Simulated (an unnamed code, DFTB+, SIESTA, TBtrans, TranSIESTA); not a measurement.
# Transport through C5 chain between two Au chains, part 2 of 4

A study of how the conductance of C5 chain between two Au chains changes with the level of theory. The current runs along the third cell vector; the first and last atoms are layers of the leads.

SIESTA 5.4.2, TranSIESTA 5.4.2, TBtrans 5.4.2, the unnamed code and DFTB+ 25.1; PBE, numerical atomic orbitals (DZP), PseudoDojo norm-conserving files converted to PSML; other levels are named step by step (the session's first sound run).

So far. Step 2 (One principal layer of the lead): SIESTA lists orbital radii in bohr. The longest on the lead's atoms, 6.13 bohr, is 3.24 Å, so two such orbitals overlap up to 6.49 Å; the nearest atoms of layers two apart are 10.40 Å apart. The projectors of the pseudopotentials let the Hamiltonian reach a little farther than the overlap. Step 3 (The junction at zero bias, case PBE, DZP): The open region is not held to a fixed charge; it ends 0.022 electron over neutrality, which is small.

**4. T(E) at 0 V, case PBE, DZP**

This step: PBE, numerical atomic orbitals (DZP), PseudoDojo norm-conserving files converted to PSML; open system by non-equilibrium Green functions (TBtrans 5.4.2).

With the Hamiltonian fixed, the transmission follows on an energy grid along the real axis; no further self-consistency is needed.

Input file TBT.fdf:

```
TS.Voltage 0 eV
%block TBT.k
  1 0 0 0.0
  0 1 0 0.0
  0 0 1 0.0
%endblock TBT.k
%block TBT.Contour.line
  from -2.0125 eV to 2.0125 eV
  delta 0.025 eV
  method mid-rule
%endblock TBT.Contour.line
TBT.T.Bulk true
TBT.DOS.Gf true
TBT.T.Eig 3
TBT.Elecs.Eta 0.0001 eV
TBT.DOS.A true
TBT.Current.Orb true
%include DEV.fdf
```

The run is started by

```sh
OMP_NUM_THREADS=1 tbtrans TBT.fdf > dzp.tbt0.out
```

Numbers of over 12 decimals in the logs are rounded to 6 here.

The log of the run:

```text
[set-up: chosen lines alone; mixer, timer, moment and ruler lines and repeats of a warning are left out throughout]
                           *  WELCOME TO TBtrans  *
reinit: Reading from file TBT.fdf
reinit: System Label: DEV
tbt: Number of transport k-points = 1
tbt: Electronic temperature (reference)             =  300.0000 K
tbt: No applied bias
tbt:           >> Electrodes <<
tbt: >> Left
tbt:   Chemical shift                               =    0.000000 eV
tbt:   Electronic temperature                       =  300.000000 K
tbt:   Electrode self-energy imaginary Eta          =  0.1000E-03 eV
tbt: >> Right
tbt:   Chemical shift                               =    0.000000 eV
tbt:   Electronic temperature                       =  300.000000 K
tbt:   Electrode self-energy imaginary Eta          =  0.1000E-03 eV
ts:              >> TBtrans contour <<
 Left principal cell is perfect!
 Right principal cell is perfect!
Region (9): [A]-device
  [ 4 -- 12 ]
  [ 1 -- 3 ]
  [ 4 -- 5 ]
  [ 13 -- 15 ]
  [ 11 -- 12 ]
Region (4): [TRI] device region
tbt: Estimated file size of DEV.TBT.nc: 7.056 MB
[...]
Currents (ensure entire Fermi function window):
Left -> Right, V [V] / I [A]:  0.00000     V /  0.00000     A
Left -> Right, V [V] / P [W]:  0.00000     V /  0.00000     W
```

Numbers from this step:

| Quantity | Value |
| --- | --- |
| transmission at the Fermi level | 1.49e-4 |
| open channels of the lead | 0.9996 |
| conductance | 0.01175 G₀ |
| thermopower | 219.9 μV/K |

One spin. Table of transmission by energy, zero at the Fermi level:

energy (eV), log10 transmission and a bar from the least value:
```
   -2.000       -0.2 ##############################
   -1.900       -0.3 #############################
   -1.800       -0.4 ############################
   -1.700       -0.5 ############################
   -1.600       -0.6 ###########################
   -1.500       -0.7 ##########################
   -1.400       -0.8 ##########################
   -1.300       -0.8 #########################
   -1.200       -0.9 #########################
   -1.100       -0.9 ########################
   -1.000       -1.0 ########################
   -0.900       -1.0 ########################
   -0.800       -1.0 ########################
   -0.700       -1.0 ########################
   -0.600       -1.0 ########################
   -0.500       -1.0 ########################
   -0.400       -1.0 ########################
   -0.300       -1.0 ########################
   -0.200       -1.0 ########################
   -0.100       -1.1 #######################
    0.000       -3.8 ##
    0.100       -3.8 ##
    0.200       -3.9 #
    0.300       -3.9 #
    0.400       -3.9 #
    0.500       -3.9 #
    0.600       -4.0 #
    0.700       -4.0 #
    0.800       -4.0 #
    0.900       -4.0 
    1.000       -4.0 
    1.100       -4.0 
    1.200       -4.0 
    1.300       -4.0 
    1.400       -4.0 
    1.500       -4.0 
    1.600       -4.0 
    1.700       -4.0 
    1.800       -4.0 
    1.900       -4.0 
    2.000       -4.1
```

Mulliken DOS an atom, one spin over height of the atomic layer and energy from the Fermi level.

log10 of the mean of each cell in states/eV. Values, 12 rows by 9 columns:
```
-1.4 -1.1 -1.8 -2.9 -3.2 -2.7 -1.8 -1.1 -1.3
-1.4 -1.1 -1.7 -2.9 -3.2 -2.7 -1.8 -1.1 -1.4
-1.4 -1.1 -1.7 -2.9 -3.2 -2.7 -1.7 -1.1 -1.4
-1.3 -1.0 -1.7 -2.9 -3.2 -2.7 -1.7 -1.0 -1.4
-1.2 -1.0 -1.6 -2.9 -3.1 -2.6 -1.7 -1.0 -1.3
-0.8 -1.0 -1.6 -2.7 -2.7 -2.6 -1.6 -1.0 -1.0
-0.1 -0.9 -1.0 -1.7 -1.1 -1.7 -0.8 -0.9 -0.3
 0.2 -0.8 -1.1 -1.7 -1.3 -1.7 -1.0 -0.8  0.0
 0.6 -0.6 -1.1 -1.6 -1.5 -1.7 -1.0 -0.7  0.4
 0.7 -0.6 -1.4 -1.5 -1.6 -1.6 -1.2 -0.8  0.2
 0.0 -0.1 -1.3 -1.2 -1.6 -1.4 -1.3 -0.7  0.0
-0.1  0.3 -0.6 -0.8 -1.5 -1.1 -1.1 -0.3  0.0
```
Columns: height of the atomic layer (Å) from 9.1 to 23.3 (not evenly spaced); rows upwards: energy from the Fermi level (eV) from -2 to 2.

One spin. Open channels of the lead against energy, zero at the Fermi level:

```
energy (eV)  open channels of the lead
     -2.000                       3.00
     -1.800                       3.00
     -1.600                       3.00
     -1.400                       3.00
     -1.200                       3.00
     -1.000                       5.99
     -0.800                       5.99
     -0.600                       4.00
     -0.400                       4.00
     -0.200                       4.00
      0.000                      1.000
      0.200                      1.000
      0.400                      1.000
      0.600                      1.000
      0.800                      1.000
      1.000                      1.000
      1.200                      1.000
      1.400                      1.000
      1.600                      1.000
      1.800                      1.000
      2.000                      1.000
```

The density of states, device has structure finer than the step of the table below, so its rows give means over 0.2 eV, whole bins alone (the curve runs from -2 to 2 eV). Peaks (eV: height): -1.77: 7.07, -1.15: 20.7.

One spin; device region. Table of density of states, device by energy, zero at the Fermi level; means over each step:

```
energy (eV)  density of states, device (states/eV)
       -1.8                                   5.78
       -1.6                                   3.53
       -1.4                                   2.56
       -1.2                                   6.63
       -1.0                                   9.35
       -0.8                                   6.00
       -0.6                                   3.36
       -0.4                                   2.75
       -0.2                                   2.08
        0.0                                  0.927
        0.2                                  0.535
        0.4                                  0.391
        0.6                                  0.341
        0.8                                  0.313
        1.0                                  0.298
        1.2                                  0.288
        1.4                                  0.283
        1.6                                  0.279
        1.8                                  0.276
```

Eigenchannel transmission against energy, zero at the Fermi level:

| energy (eV) | channel 1 | channel 2 | channel 3 |
| --- | --- | --- | --- |
| -2.000 | 0.302 | 0.302 | 4.4e-4 |
| -1.800 | 0.186 | 0.186 | 1.2e-8 |
| -1.600 | 0.121 | 0.121 | 7.9e-6 |
| -1.400 | 0.0856 | 0.0856 | 1.0e-7 |
| -1.200 | 0.0658 | 0.0658 | 6.5e-6 |
| -1.000 | 0.0549 | 0.0549 | 4.5e-4 |
| -0.800 | 0.0493 | 0.0493 | 2.7e-4 |
| -0.600 | 0.0474 | 0.0474 | 1.9e-4 |
| -0.400 | 0.0480 | 0.0480 | 1.6e-4 |
| -0.200 | 0.0471 | 0.0471 | 1.5e-4 |
| 0.000 | 1.5e-4 | 9.5e-8 | 9.5e-8 |
| 0.200 | 1.3e-4 | 3.1e-9 | 3.1e-9 |
| 0.400 | 1.2e-4 | 5.5e-11 | 5.5e-11 |
| 0.600 | 1.1e-4 | 6.9e-12 | 6.9e-12 |
| 0.800 | 1.0e-4 | 1.7e-12 | 1.7e-12 |
| 1.000 | 1.0e-4 | 6.2e-13 | 6.2e-13 |
| 1.200 | 9.6e-5 | 3.0e-13 | 3.0e-13 |
| 1.400 | 9.3e-5 | 1.7e-13 | 1.7e-13 |
| 1.600 | 9.1e-5 | 1.2e-13 | 1.2e-13 |
| 1.800 | 9.0e-5 | 9.7e-14 | 9.7e-14 |
| 2.000 | 8.9e-5 | 9.1e-14 | 9.1e-14 |

The conductance is 0.0118 G0. That is a thermal mean; T at the Fermi level itself gives 1.5e-4 G0. By hand: With G0 = 2e²/h = 77.48 µS, G = 0.0118 × 77.48 µS = 0.910 µS, a resistance of 1.10 MΩ.

**5. The same cell by plane waves**

This step: PBE, plane waves with PAW; transmission by layers (unnamed code).

Plane waves have no basis tied to the atoms, so this run checks the orbital bases from outside. It uses PAW potentials and a periodic cell whose end atoms stand for the leads. Level: PBE, plane waves with PAW; transmission by layers.

Input file input.yaml:

```yaml
crystal:
  lattice:
    - [9.0, 0.0, 0.0]
    - [0.0, 9.0, 0.0]
    - [0.0, 0.0, 32.4182]
  atoms:
    - { symbol: Au, position: [0.5, 0.5, 0.040100931] }
    - { symbol: Au, position: [0.5, 0.5, 0.1203027929] }
    - { symbol: Au, position: [0.5, 0.5, 0.2005046548] }
    - { symbol: Au, position: [0.5, 0.5, 0.2807065167] }
    - { symbol: Au, position: [0.5, 0.5, 0.3609083786] }
    - { symbol: C, position: [0.5, 0.5, 0.4207235442] }
    - { symbol: C, position: [0.5, 0.5, 0.4586651942] }
    - { symbol: C, position: [0.5, 0.5, 0.5] }
    - { symbol: C, position: [0.5, 0.5, 0.5379416501] }
    - { symbol: C, position: [0.5, 0.5, 0.5792764558] }
    - { symbol: Au, position: [0.5, 0.5, 0.6390916214] }
    - { symbol: Au, position: [0.5, 0.5, 0.7192934833] }
    - { symbol: Au, position: [0.5, 0.5, 0.7994953452] }
    - { symbol: Au, position: [0.5, 0.5, 0.8796972071] }
    - { symbol: Au, position: [0.5, 0.5, 0.959899069] }
kpoints:
  mp_grid: { grid: [1, 1, 3] }
hamiltonian:
  xc: pbe
scf:
  occupations: { method: fermi_dirac, width: 0.05 }
output:
  transmission:
    leads: [[0, 1]]
    e_range: [-2.0, 2.0]
    de: 0.05
    kmesh: [1, 1]
    reduced_basis: true
  write_potential: true
  write_density: true
  volumetric_format: npy
```

The run is started by

```sh
dft run input.yaml --threads 1 --pin off --max-ram 4096MiB --backend cpu --events-out ev --progress --plain --runs-dir out
```

The log of the run:

```text
Engine: dft, x86_64-unknown-linux-gnu
Pseudopotentials: kind: paw
Pseudopotential: Au, paw, valence charge 19, recommended cutoff 420 eV (normal), Au.paw
Pseudopotential: C, paw, valence charge 4, recommended cutoff 420 eV (normal), C.paw
Functional definition: PBE
  parameter kappa = 0.804
  parameter beta = 0.066725
  exchange = pbe_x(kappa = kappa, mu = beta*pi^2/3)
  correlation = pbe_c(beta = beta)
Crystal: 15 atoms, lattice volume = 2625.874 Å³
Basis set: ecut = 420 eV, 51265 PW (Γ)
Bands: 126, of which v1, the nominal top of the filled ones, is band 105 counted from 1 (104 counted from 0)
Symmetry: 8 space group operations
Space group: P4mm (ITA 99), of the structure as read, at distance tolerance 1.4e-4 Å
k-points: 2 of 3 (time reversal used)
Non-local potential: Au, projectors of the file, l = 0: 3, l = 1: 2, l = 2: 2, l = 3: 1
Non-local potential: C, projectors of the file, l = 0: 2, l = 1: 2, l = 2: 1
PAW form: soft (Blöchl's): semilocal exchange-correlation on the pseudo side does not see the compensation charge
PAW one-centre angular grid: Au, 590 points (default); XC on 64 Gauss nodes
PAW one-centre angular grid: C, 110 points (default); XC on 64 Gauss nodes
Initial density: superposition of atomic densities (neutral atoms: chi_scale 0, normalization atom), corrected by the library's trained network
Initial wavefunctions: pseudopotential atomic-orbital guess
Functional: x = pbe(κ = 0.804, μ = 0.219515), c = pbe(β = 0.066725)
SCF iter   1: F=—  HF=-132727.232785 eV  |F-HF|=—  |Δ(HF+E_count)|=         —  Δρ=5.70e-3  dr2=4.24e0  ethr=1.77e-3  ⟨swp⟩=7.5  Hψ=947  notcnv=0  defer=2
preconditioner: auto → Resta (q_TF=auto, 1.791 Å⁻¹)  ε∞=2.5  [insulator: Δε(μ)=0.533 eV  Ē_g=6.715 eV  σ=0.050 eV  W_gap=0.99  n_scr=262 (ndim 8)  ℏωp=8.3 eV  f_vac=0.792  D(μ)=0.43/eV (n_scr^D=0)  ε∞_Penn≈2.5  vacuum switching on, ρ_ref=3.3e-3 e/Å³]
SCF iter   2: F=—  HF=-132738.100396 eV  |F-HF|=—  |Δ(HF+E_count)|=    1.09e1  Δρ=3.31e-2  dr2=2.45e2  ethr=1.77e-3  ⟨swp⟩=4.0  Hψ=468  notcnv=0  defer=22  recentre
preconditioner: auto → LDOS  [insulator: Δε(μ)=0.248 eV  Ē_g=6.284 eV  σ=0.050 eV  W_gap=0.84  n_scr=262 (ndim 8)  ℏωp=8.2 eV  f_vac=0.793  D(μ)=7.82/eV (n_scr^D=18)  ε∞_Penn≈2.7  β→1.0]
SCF iter   3: F=—  HF=-132727.022326 eV  |F-HF|=—  |Δ(HF+E_count)|=    1.11e1  Δρ=4.55e-3  dr2=2.86e0  ethr=1.77e-3  ⟨swp⟩=4.0  Hψ=454  notcnv=0  defer=13
SCF iter   4: F=—  HF=-132726.786772 eV  |F-HF|=—  |Δ(HF+E_count)|=   2.36e-1  Δρ=2.98e-3  dr2=1.27e0  ethr=1.36e-3  ⟨swp⟩=1.0  Hψ=290  notcnv=0  defer=20
SCF iter   5: F=—  HF=-132726.861155 eV  |F-HF|=—  |Δ(HF+E_count)|=   7.44e-2  Δρ=8.48e-3  dr2=1.61e1  ethr=6.03e-4  ⟨swp⟩=3.5  Hψ=313  notcnv=0  defer=24  recentre
SCF iter   6: F=—  HF=-132726.696263 eV  |F-HF|=—  |Δ(HF+E_count)|=   1.65e-1  Δρ=1.16e-3  dr2=1.89e-1  ethr=6.03e-4  ⟨swp⟩=3.0  Hψ=294  notcnv=0  defer=20
SCF iter   7: F=—  HF=-132726.690817 eV  |F-HF|=—  |Δ(HF+E_count)|=   5.45e-3  Δρ=6.90e-4  dr2=4.91e-2  ethr=9.01e-5  ⟨swp⟩=1.5  Hψ=233  notcnv=0  defer=20
SCF iter   8: F=—  HF=-132726.695041 eV  |F-HF|=—  |Δ(HF+E_count)|=   4.22e-3  Δρ=1.28e-3  dr2=3.25e-1  ethr=2.34e-5  ⟨swp⟩=2.0  Hψ=350  notcnv=0  defer=20  recentre
SCF iter   9: F=—  HF=-132726.687639 eV  |F-HF|=—  |Δ(HF+E_count)|=   7.40e-3  Δρ=1.89e-4  dr2=2.75e-3  ethr=2.34e-5  ⟨swp⟩=1.0  Hψ=232  notcnv=0  defer=20
SCF iter  10: F=—  HF=-132726.688307 eV  |F-HF|=—  |Δ(HF+E_count)|=   6.67e-4  Δρ=3.69e-4  dr2=2.42e-2  ethr=1.31e-6  ⟨swp⟩=2.0  Hψ=361  notcnv=0  defer=20
SCF iter  11: F=—  HF=-132726.687764 eV  |F-HF|=—  |Δ(HF+E_count)|=   5.42e-4  Δρ=9.83e-5  dr2=1.37e-3  ethr=1.31e-6  ⟨swp⟩=1.0  Hψ=228  notcnv=0  defer=20
SCF iter  12: F=—  HF=-132726.687740 eV  |F-HF|=—  |Δ(HF+E_count)|=   2.42e-5  Δρ=5.73e-5  dr2=5.07e-4  ethr=6.54e-7  ⟨swp⟩=1.0  Hψ=228  notcnv=0  defer=20
SCF iter  13: F=—  HF=-132726.687759 eV  |F-HF|=—  |Δ(HF+E_count)|=   1.89e-5  Δρ=2.08e-5  dr2=6.65e-5  ethr=2.41e-7  ⟨swp⟩=1.0  Hψ=228  notcnv=0  defer=20
SCF iter  14: F=—  HF=-132726.687992 eV  |F-HF|=—  |Δ(HF+E_count)|=   2.33e-4  Δρ=5.40e-6  dr2=2.34e-6  ethr=3.17e-8  ⟨swp⟩=2.0  Hψ=302  notcnv=0  defer=20
SCF iter  15: F=—  HF=-132726.687992 eV  |F-HF|=—  |Δ(HF+E_count)|=   9.80e-8  Δρ=2.90e-6  dr2=7.84e-7  ethr=1.11e-9  ⟨swp⟩=2.0  Hψ=322  notcnv=0  defer=20
SCF iter  16: F=—  HF=-132726.687993 eV  |F-HF|=—  |Δ(HF+E_count)|=   1.63e-7  Δρ=1.64e-6  dr2=2.32e-7  ethr=3.73e-10  ⟨swp⟩=1.5  Hψ=230  notcnv=0  defer=20
SCF iter  17: F=-132726.687993 eV  HF=-132726.687993 eV  |F-HF|=3.31e-8  |Δ(HF+E_count)|=   5.02e-8  Δρ=8.22e-7  dr2=5.41e-8  ethr=4.76e-11  ⟨swp⟩=16.5  Hψ=1044  notcnv=0
SCF 1 converged in 17 iterations: F = -132726.687993 eV  dr2 = 5.41e-8
[...]
transmission: 6 of 52 steps passed
transmission: 11 of 52 steps passed
transmission: 16 of 52 steps passed
```

It took 19 min on 1 thread; peak memory 3.3 GiB.

The column dr2 measures how far the density is from self-consistency, as an energy; F and HF (Harris–Foulkes) agree once it is small.

The run was cut off at its time limit.

The time given ran out before the run ended, so this step gives no result.

**6. The junction at zero bias, case basis SZP**

This step: PBE, numerical atomic orbitals (SZP), PseudoDojo norm-conserving files converted to PSML; open system by non-equilibrium Green functions (TranSIESTA 5.4.2).

Changed here: basis SZP. A smaller basis is cheaper as a rule and a larger one more complete; the conductance shows what that is worth. The electrode was run again at this level first.

Input file DEV.fdf:

```
SystemLabel DEV
NumberOfAtoms 15
NumberOfSpecies 2
%block ChemicalSpeciesLabel
  1 79 Au
  2 6 C
%endblock ChemicalSpeciesLabel
LatticeConstant 1.0 Ang
%block LatticeVectors
  9.000000 0.000000 0.000000
  0.000000 9.000000 0.000000
  0.000000 0.000000 32.418200
%endblock LatticeVectors
AtomicCoordinatesFormat Ang
%block AtomicCoordinatesAndAtomicSpecies
  4.500000 4.500000 1.300000 1
  4.500000 4.500000 3.900000 1
  4.500000 4.500000 6.500000 1
  4.500000 4.500000 9.100000 1
  4.500000 4.500000 11.700000 1
  4.500000 4.500000 13.639100 2
  4.500000 4.500000 14.869100 2
  4.500000 4.500000 16.209100 2
  4.500000 4.500000 17.439100 2
  4.500000 4.500000 18.779100 2
  4.500000 4.500000 20.718200 1
  4.500000 4.500000 23.318200 1
  4.500000 4.500000 25.918200 1
  4.500000 4.500000 28.518200 1
  4.500000 4.500000 31.118200 1
%endblock AtomicCoordinatesAndAtomicSpecies
XC.Functional GGA
XC.Authors PBE
PAO.BasisSize SZP
PAO.EnergyShift 0.01 Ry
PAO.SplitNorm 0.15
Mesh.Cutoff 300 Ry
ElectronicTemperature 300 K
Spin non-polarized
MaxSCFIterations 200
SCF.MustConverge true
SCF.DM.Tolerance 0.002
SCF.H.Tolerance 0.03 eV
TS.SCF.DM.Tolerance 0.0001
TS.SCF.H.Tolerance 2.205e-04 Ry
SCF.Mixer.Method Pulay
SCF.Mixer.Weight 0.1
SCF.Mixer.History 10
WriteMullikenPop 1
%block kgrid.MonkhorstPack
  1 0 0 0.0
  0 1 0 0.0
  0 0 5 0.0
%endblock kgrid.MonkhorstPack
%block TS.Elecs
  Left
  Right
%endblock TS.Elecs
%block TS.Elec.Left
  HS ELEC.TSHS
  chemical-potential Left
  semi-inf-direction -A3
  electrode-position 1
  bulk true
  Eta 0.0001 eV
  Out-of-core true
  tbt.Out-of-core false
%endblock TS.Elec.Left
%block TS.Elec.Right
  HS ELEC.TSHS
  chemical-potential Right
  semi-inf-direction +A3
  electrode-position end -1
  bulk true
  Eta 0.0001 eV
  Out-of-core true
  tbt.Out-of-core false
%endblock TS.Elec.Right
%block TS.ChemPots
  Left
  Right
%endblock TS.ChemPots
%block TS.ChemPot.Left
  mu V/2
  contour.eq
    begin
      C-Left
      T-Left
    end
%endblock TS.ChemPot.Left
%block TS.Contour.C-Left
  part circle
  from -130.0 eV + V/2 to -10 kT + V/2
  points 40
  method g-legendre
%endblock TS.Contour.C-Left
%block TS.Contour.T-Left
  part tail
  from prev to inf
  points 10
  method g-fermi
%endblock TS.Contour.T-Left
%block TS.ChemPot.Right
  mu -V/2
  contour.eq
    begin
      C-Right
      T-Right
    end
%endblock TS.ChemPot.Right
%block TS.Contour.C-Right
  part circle
  from -130.0 eV - V/2 to -10 kT - V/2
  points 40
  method g-legendre
%endblock TS.Contour.C-Right
%block TS.Contour.T-Right
  part tail
  from prev to inf
  points 10
  method g-fermi
%endblock TS.Contour.T-Right
TS.Elecs.Neglect.Principal true
TS.Contours.Eq.Pole 2.5 eV
%block TS.Contours.nEq
  neq
%endblock TS.Contours.nEq
%block TS.Contour.nEq.neq
  part line
  from -|V|/2 - 5 kT to |V|/2 + 5 kT
  delta 0.02 eV
  method mid-rule
%endblock TS.Contour.nEq.neq
Diag.ParallelOverK true
SaveElectrostaticPotential true
DM.UseSaveDM true
SolutionMethod transiesta
TS.Voltage 0 eV
TS.SCF.dQ.Converge false
TS.Contours.nEq.Eta 0.005 eV
```

The run is started by

```sh
OMP_NUM_THREADS=1 siesta DEV.fdf > szp.scf0.out
```

The log of the run:

```text
[...]
initatomlists: Number of atoms, orbitals, and projectors:     15   175   290
siesta: k-grid: Number of k-points = 3
ts: Voltage                                         =    0.0000 Volts
Attempting to read DM, EDM from TSDE file... Failed...
Attempting to read DM from file... Failed...
InitMesh: MESH = 96 x 96 x 360 = 3317760
[...]
iscf     Eharris(eV)        E_KS(eV)     FreeEng(eV)     dDmax    Ef(eV) dHmax(eV)
[...]
ts-scf:   10   -48539.985872   -48539.976595   -48539.976595  0.000336 -4.079174  0.010293
[...]
ts-q:    95.521    56.511     0.477    56.513     0.477 -0.117E-01
ts-scf:   13   -48539.977268   -48539.977130   -48539.977130  0.000037 -4.079174  0.002427
[...]
SCF Convergence by DM+H criterion
max |DM_out - DM_in|         :     0.0000371531
max |H_out - H_in|      (eV) :     0.0024266709
     Q(TS) - Q(dev)          :    -0.0117192025
SCF cycle converged after 13 iterations
Total charge                  [Q]  :    209.98828
Excess charge                [dQ]  : -1.17192E-02
siesta:         Total =  -41086.170963
siesta:         Fermi =      -4.079174
dhscf: Vacuum level (max, mean) =    1.513111    0.434129 eV
Job completed
```

This step gave:

```yaml
orbitals: 175
excess_charge_of_the_open_region: -0.0117 e
```

The open region is not held to a fixed charge; it ends 0.012 electron under neutrality, which is small. The largest force on an atom between the electrode layers and over 3 Å from them is 8.4 eV/Å, so this geometry lies far from its minimum at this level.

(Part 2 of 4 ends here.)

[Logs are printed without paths, hosts, clocks, repeated set-up lines and the standing remarks that a program may print on its own settings, such as how far it seeks lower states.]

[Hosts, paths, dates, database ids (printed as entryN), source tags and the programs' standing remarks are cut or masked in the printed files.]

[The hand estimate by Mott's formula is printed only where it lies within 25 % of the full integral.]
